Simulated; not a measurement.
**Band gap of MoSSe/MoSSe (bilayer of trigonal-prismatic sheets) from density functionals to GW**

Aim: the gap of MoSSe/MoSSe (bilayer of trigonal-prismatic sheets) at several levels of theory on one structure, with the time that each takes.

Main program and level: unnamed code; density functionals, hybrids and G0W0, plane waves, PAW.

Most raw output is cut from this account.

## Step 1: The starting structure

The cell holds 6 atoms: 2 Mo, 2 S and 2 Se. Its edges and angles: a = 3.217 Å, b = 3.217 Å, c = 42.000 Å, α = 90.0°, β = 90.0°, γ = 120.0°. Regions: layer 1 (MoSSe), 3 atoms (1 Mo, 1 S and 1 Se); layer 2 (MoSSe), 3 atoms (1 Mo, 1 S and 1 Se). Vacuum lies along c.

The structure was relaxed with PBE-D3(BJ). The runs that relaxed it are not among those shown. The Coulomb interaction is cut off across the vacuum.

## Step 2: PBE on the 9×9×1 mesh

The cheap functional maps the bands first; the places of the edges decide which points the dearer methods must see.

This step: DFT, PBE, plane waves, PAW; PAW set soft_1.

input.yaml reads:

```yaml
crystal:
  lattice:
    - [3.2167932101, 0.0, 0.0]
    - [-1.6083966051, 2.7858246387, 0.0]
    - [0.0, 0.0, 42.0]
  atoms:
    - { symbol: Mo, position: [0.3333333333, 0.6666666667, 0.4289612056] }
    - { symbol: S, position: [0.6666666667, 0.3333333333, 0.4653944444] }
    - { symbol: Se, position: [0.6666666667, 0.3333333333, 0.3882719404] }
    - { symbol: Mo, position: [0.6666666667, 0.3333333333, 0.5752284647] }
    - { symbol: S, position: [0.0, 0.0, 0.6117280596] }
    - { symbol: Se, position: [0.0, 0.0, 0.5345905573] }
  periodic: [true, true, false]
kpoints:
  mp_grid: { grid: [9, 9, 1] }
  band_path:
    path:
      - [0, 0, 0]
      - [0.5, 0, 0]
      - [0.3333333333333, 0.3333333333333, 0]
      - [0, 0, 0]
    npoints: 10
hamiltonian:
  xc: pbe
  pseudopotentials: { kind: paw, paw: { folder: soft_1 } }
scf:
  occupations: { method: fermi_dirac, width: 0.02 }
  n_extra_bands: 6
output:
  eigenvalues: true
  write_density: true
  write_potential: true
  elf: true
  volumetric_format: npy
```

Launch:

```bash
$ dft run input.yaml --threads 4 --pin off --max-ram 17510MiB --backend cpu --events-out ev --progress --plain --runs-dir out
```

Elapsed: 15 s, on 4 threads of Intel Xeon Platinum 8375C at 2.90GHz (Ice Lake), shared host; peak memory 0.88 GiB.

Numbers from this step:

```
filled bands                    : 36
gap                             : 0.8664 eV
valence top at                  : Γ
conduction bottom at            : K
least direct gap                : 1.117 eV
cell height                     : 42 Å
thickness between outer atoms   : 9.385 Å
ionisation potential (top face) : 5.757 eV
electron affinity (top face)    : 4.891 eV
```

The gap is indirect, with the least direct gap 0.25 eV higher.

## Step 3: PBE+SOC on the 9×9×1 mesh

The many-body steps leave out spin-orbit coupling, so its effect is taken from a two-component run, with twice the bands.

This step: DFT, PBE with spin-orbit coupling, plane waves, PAW; PAW set soft_1.

input.yaml: that of step 2 with these lines changed.

```diff
@@ -16,19 +16,14 @@
   band_path:
-    path:
-      - [0, 0, 0]
-      - [0.5, 0, 0]
-      - [0.3333333333333, 0.3333333333333, 0]
-      - [0, 0, 0]
-    npoints: 10
+    path: [[0.0, 0.0, 0.0], [0.5, 0.0, 0.0], [0.3333333333, 0.3333333333, 0.0]]
+    npoints: 1
 hamiltonian:
   xc: pbe
-  pseudopotentials: { kind: paw, paw: { folder: soft_1 } }
+  pseudopotentials: { kind: paw_fr, paw: { folder: soft_1 } }
 scf:
   occupations: { method: fermi_dirac, width: 0.02 }
-  n_extra_bands: 6
+  n_extra_bands: 12
+magnetization:
+  noncollinear: true
+  spin_orbit: true
 output:
   eigenvalues: true
-  write_density: true
-  write_potential: true
-  elf: true
-  volumetric_format: npy
```

Elapsed: 78 s, on 4 threads; peak memory 2.6 GiB.

Numbers from this step:

- gap: 0.8500 eV
- valence top at: Γ
- conduction bottom at: K
- least direct gap: 1.022 eV
- cell height: 42 Å
- thickness between outer atoms: 9.385 Å
- ionisation potential (top face): 5.750 eV
- electron affinity (top face): 4.900 eV

The gap stands −0.02 eV against PBE.

## Step 4: HSE06 on the 6×6×1 mesh

HSE06 mixes in a quarter of exact exchange at short range. Exchange couples all pairs of k points, which makes a full band path dear, so levels are read on the mesh and at chosen points.

This step: DFT, HSE06, plane waves, PAW; PAW set soft_1.

input.yaml: that of step 3 with these lines changed.

```diff
@@ -14,3 +14,3 @@
 kpoints:
-  mp_grid: { grid: [9, 9, 1] }
+  mp_grid: { grid: [6, 6, 1] }
   band_path:
@@ -19,11 +19,12 @@
 hamiltonian:
-  xc: pbe
-  pseudopotentials: { kind: paw_fr, paw: { folder: soft_1 } }
+  xc: hse06
+  pseudopotentials: { kind: paw, paw: { folder: soft_1 } }
 scf:
-  occupations: { method: fermi_dirac, width: 0.02 }
-  n_extra_bands: 12
-magnetization:
-  noncollinear: true
-  spin_orbit: true
+  occupations: { method: fixed }
+  n_extra_bands: 6
 output:
   eigenvalues: true
+  write_density: true
+  write_potential: true
+  elf: true
+  volumetric_format: npy
```

The job ended after 2.7 min (4 threads; peak memory 5.9 GiB).

This step gave:

```
gap                             : 1.300 eV
valence top at                  : Γ
conduction bottom at            : K
least direct gap                : 1.517 eV
ionisation potential (top face) : 6.223 eV
electron affinity (top face)    : 4.924 eV
```

The gap stands +0.43 eV against PBE.

## Step 5: G0W0@PBE, 6×6×1 mesh, 555 empty bands, screening to 75 eV, PAW set soft_1 files

G0W0 replaces the xc potential by the self-energy, built once from these orbitals. Only a window of levels is corrected, while the sums run over the empty bands that the input names. This step takes PAW set soft_1 files.

This step: G0W0 on PBE, plane waves, PAW; PAW set soft_1.

input.yaml: that of step 4 with these lines changed.

```diff
@@ -15,7 +15,4 @@
   mp_grid: { grid: [6, 6, 1] }
-  band_path:
-    path: [[0.0, 0.0, 0.0], [0.5, 0.0, 0.0], [0.3333333333, 0.3333333333, 0.0]]
-    npoints: 1
 hamiltonian:
-  xc: hse06
+  xc: pbe
   pseudopotentials: { kind: paw, paw: { folder: soft_1 } }
@@ -23,8 +20,8 @@
   occupations: { method: fixed }
-  n_extra_bands: 6
-output:
-  eigenvalues: true
-  write_density: true
-  write_potential: true
-  elf: true
-  volumetric_format: npy
+  convergence: { dr2_threshold: 1.0e-10 }
+gw:
+  n_empty_bands: 555
+  ecut_chi: 75.0
+  qp_bands: [v2, c2]
+  qp_kpoints: band_edges
+  screening: { model: contour_deformation }
```

Run time: 7.8 min. Hardware: 4 threads; peak memory 6.9 GiB; 28 min of CPU time.

This step gave:

| Item | Value |
| --- | --- |
| bands summed | 591 |
| plane waves in the screening matrix | 539 |
| G0W0 gap on the mesh | 1.363 eV |
| k of the valence top | 0, 0, 0 |
| k of the conduction bottom | 0.1667, 0.1667, 0 |
| starting gap on the mesh | 0.8669 eV |
| least direct G0W0 gap on the computed points | 1.680 eV |

The gap on the mesh goes from 0.87 eV to 1.36 eV, a correction of +0.50 eV, though a band edge has moved to another state.

## Step 6: All levels together

Times are wall times on 4 threads of Intel Xeon Platinum 8375C at 2.90GHz (Ice Lake), shared host, good to a factor of about two. G0W0 rows are gaps on the mesh, lowered by the amount that the mesh misses the start's edges, a rough step that assumes the same correction there, and left as they are where G0W0 moved an edge. Each GW time includes its own self-consistent start, and the row with a band path holds that path's cost.

```
   level   mesh  empty bands, cutoff  gap (eV)  least direct gap (eV)     time
     PBE  9×9×1                    -      0.87                   1.12     15 s
 PBE+SOC  9×9×1                    -      0.85                   1.02     78 s
   HSE06  6×6×1                    -      1.30                   1.52  2.7 min
G0W0@PBE  6×6×1           555, 75 eV      1.36                      -  7.8 min
```

## Step 7: Results

| Quantity | Value |
| --- | --- |
| PBE | 0.87 eV |
| PBE+SOC | 0.85 eV |
| HSE06 | 1.30 eV |
| G0W0@PBE | 1.36 eV (591 bands) |
| how G0W0 is read | gap on the mesh, lowered by the amount that the mesh misses the start's edges, a rough step that assumes the same correction there |
| known limits | not at the basis limit; coarse mesh for a sheet; no spin-orbit coupling |

The lowest rung within 0.25 eV of G0W0@PBE is HSE06 (1.30 eV). Of the functionals, HSE06 lies nearest G0W0@PBE (−0.06 eV), at 0.35 times its time. Spin-orbit coupling changes the PBE gap by −0.02 eV; only rows marked SOC hold it. G0W0 puts an edge on another state, which the coupling can shift by another amount. Bands and cutoff are finite, so the gap is not at the basis limit. The miss can reach some tenths of an eV and take either sign; the mesh is an error of its own. The mesh in the plane is coarse for a sheet; gap and any exciton binding can still move on denser ones.

[Paths, hosts, dates, memory and timing lines, banners, echoed tables and standing remarks are left out of the program output.]

[Logs are printed without paths, hosts, clocks, repeated set-up lines and the standing remarks that a program may print on its own settings, such as how far it seeks lower states.]

[Runs of the session that timed out or met a known fault of the program may be left out.]

[Cells called generated may have been cut or substituted from an entry of the Crystallography Open Database or the Materials Project.]

[Hosts, paths, dates, database ids (printed as entryN), source tags and the programs' standing remarks are cut or masked in the printed files.]
